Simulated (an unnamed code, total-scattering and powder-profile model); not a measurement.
## A powder scan of BaTi3Ni

Simulated profile: kinematic lines, pseudo-Voigt shape with a Gaussian part from the instrument and a Lorentzian part 0.9λ/(D cos θ) + 4ε tan θ from the sample; no absorption or asymmetry.

Set-up: Cu Kα1+Kα2 X-rays, λ = 1.5406 Å (Kα1); 10° to 55° in steps of 0.02°; instrument width H² = U tan²θ + V tan θ + W with U = 0.0183, V = -0.00697, W = 0.00406 deg²; strongest peak 10000 counts, Poisson noise, background 0.5 % of it at low angle. The phase is pure BaTi3Ni. The structure is made up (other elements in a known structure type) and was relaxed with DFT (PBE) in that symmetry; it need not be stable. Peaks picked from the smoothed scan:

| 2θ (°) | height | FWHM (°) |
| --- | --- | --- |
| 14.888 | 10.0 | 0.183 |
| 22.177 | 13.4 | 0.190 |
| 29.665 | 28.8 | 0.194 |
| 30.031 | 11.8 | 0.122 |
| 30.803 | 87.7 | 0.213 |
| 33.344 | 100.0 | 0.219 |
| 42.450 | 44.2 | 0.259 |
| 43.554 | 36.8 | 0.240 |
| 45.189 | 2.3 | 0.244 |
| 48.379 | 2.7 | 0.291 |
| 52.849 | 6.2 | 0.174 |
| 53.354 | 25.7 | 0.292 |

Picked widths are read at half the prominence, so those of peaks with close neighbours or at the end of the range are artefacts. Each line has a Kα2 partner, which isn't picked apart here.

**Task.** Index the well-separated peaks and refine the cell.

On tetragonal axes (1/d² = (h² + k²)/a² + l²/c²) the peaks free of neighbours at other d are 14.888° = 002, 22.177° = 101, 30.803° = 103, 33.344° = 112, 43.554° = 105, 45.189° = 202, 48.379° = 211. Least squares on the picked positions gives a = 4.2574 Å, c = 11.8906 Å, r.m.s. 0.0107° in 2θ. The other picked peaks are weak, overlap or lie at the end of the range, and are left out of the fit. Where Kα1 and Kα2 aren't resolved the maximum lies above the Kα1 position, which biases the cell low.

The simulation used a = 4.2575 Å, c = 11.8975 Å in I4mm, with crystallites of 60 nm and microstrain 0.0002; 13 lines above 0.2 % of the strongest lie in the range and 12 maxima were picked. The fitted edges miss the true ones by up to 0.0069 Å.

All indices obey h+k+l=2n, so the lattice is body-centred (I). The space group sets no further condition on zones or rows. Absences alone leave I4, I-4, I4/m, I422, I4mm, I-4m2, I-42m and I4/mmm; intensities must choose among them.

Measured cost: 5.3 min on 4 threads of Arm Neoverse V2, shared host (unnamed code, cell relaxation, PBE, spin-polarised, BaTi3Ni, 5 atoms, k-mesh 9×9×9, cutoff 420 eV).

[A formula made up here can match a known compound.]
